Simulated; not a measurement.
# HfO2 monolayer (2H), mode at Γ of 173.5i cm⁻¹, pattern of space group no. 1: energy from the parent against largest atomic shift, fitted and tested on a withheld row

System: HfO2 monolayer (2H), mode at Γ of 173.5i cm⁻¹, pattern of space group no. 1, 1 Hf and 2 O in the cell. Cell as run: a = 3.084, b = 3.084, c = 28.700 Å, angles 90.0, 90.0, 120.0°, 3 atoms. From the study “HfO2 monolayer (2H): following an unstable mode”.

Method: DFT PBEsol, scalar-relativistic, plane waves, PAW. Settings shared by all rows: cutoff 420 eV. Each path keeps the symmetry of its pattern, so a lower phase may lie along a pattern not tried. In a sheet or slab the interpolated bending branch near Γ is rough, since the rotational sum rule isn't imposed. Spin-orbit coupling is left out, which can matter for the heavy elements here. The starting cell was built on a prototype and not taken from a measurement.

Computed values, one withheld:

```csv
largest atomic shift (Å),energy from the parent (meV/atom)
0,0.00
0.04,-0.90
0.08,-3.18
0.14,-6.40
0.22,?
0.32,37.75
```

Fit the rows given and predict the energy from the parent at largest atomic shift = 0.22 Å.

**Law.** Measured from the parent, where it is zero, the energy is expanded in even powers of the amplitude, as for a mode whose two signs are alike. In symbols, E = c2 u² + c4 u⁴ + c6 u⁶, with energy from the parent in meV/atom.

**Fit.** Least squares on 4 rows gives c2 = -585.31, c4 = 14123.1 and c6 = -46943.8.

```csv
largest atomic shift (Å),computed,fit,computed − fit
0.04,-0.90,-0.901,0.001
0.08,-3.18,-3.180,0.000
0.14,-6.40,-6.400,0.000
0.32,37.75,37.750,0.000
```

The quadratic term is negative, so the parent is unstable along this mode; the fit's minimum lies at u = 0.153 Å, 6.56 meV/atom down.

**Prediction.** At largest atomic shift = 0.22 Å the law predicts -0.567 meV/atom. The computed value is -1.57 meV/atom, 1.003 below the prediction. The row lies between fitted rows, so this is an interpolation.

So the prediction fails: the law follows the fitted rows but not this one.

Measured cost of this study's runs, whether or not they are used above (PBEsol, HfO2, 3 atoms, cutoff 420 eV), all on 8 threads of Arm Neoverse V1, shared host:

| run | k-mesh | q-mesh | runs | wall time |
| --- | --- | --- | --- | --- |
| SCF | 6×6×1 | – | 1 | 0.91 s |
| cell relaxation | 9×9×1 | – | 2 | 2.9 to 12 s each |
| cell relaxation | 12×12×1 | – | 4 | 4.8 s to 3.6 min each |
| DFPT phonons and Raman tensors | 12×12×1 | – | 1 | 2.6 min |
| DFPT phonons | 12×12×1 | 6×6×1 | 1 | 6.9 min |
| SCF | 12×12×1 | – | 20 | 1.7 to 24 s each |
| DFPT phonons and Raman tensors | 9×9×1 | – | 1 | 1.8 min |
| cell relaxation | 8×8×1 | – | 1 | 10 s |
| DFPT phonons and Raman tensors | 8×8×1 | – | 1 | 3.1 min |

[Logs are printed without paths, hosts, clocks, repeated set-up lines and the standing remarks that a program may print on its own settings, such as how far it seeks lower states.]

[Hosts, paths, dates, database ids (printed as entryN), source tags and the programs' standing remarks are cut or masked in the printed files.]
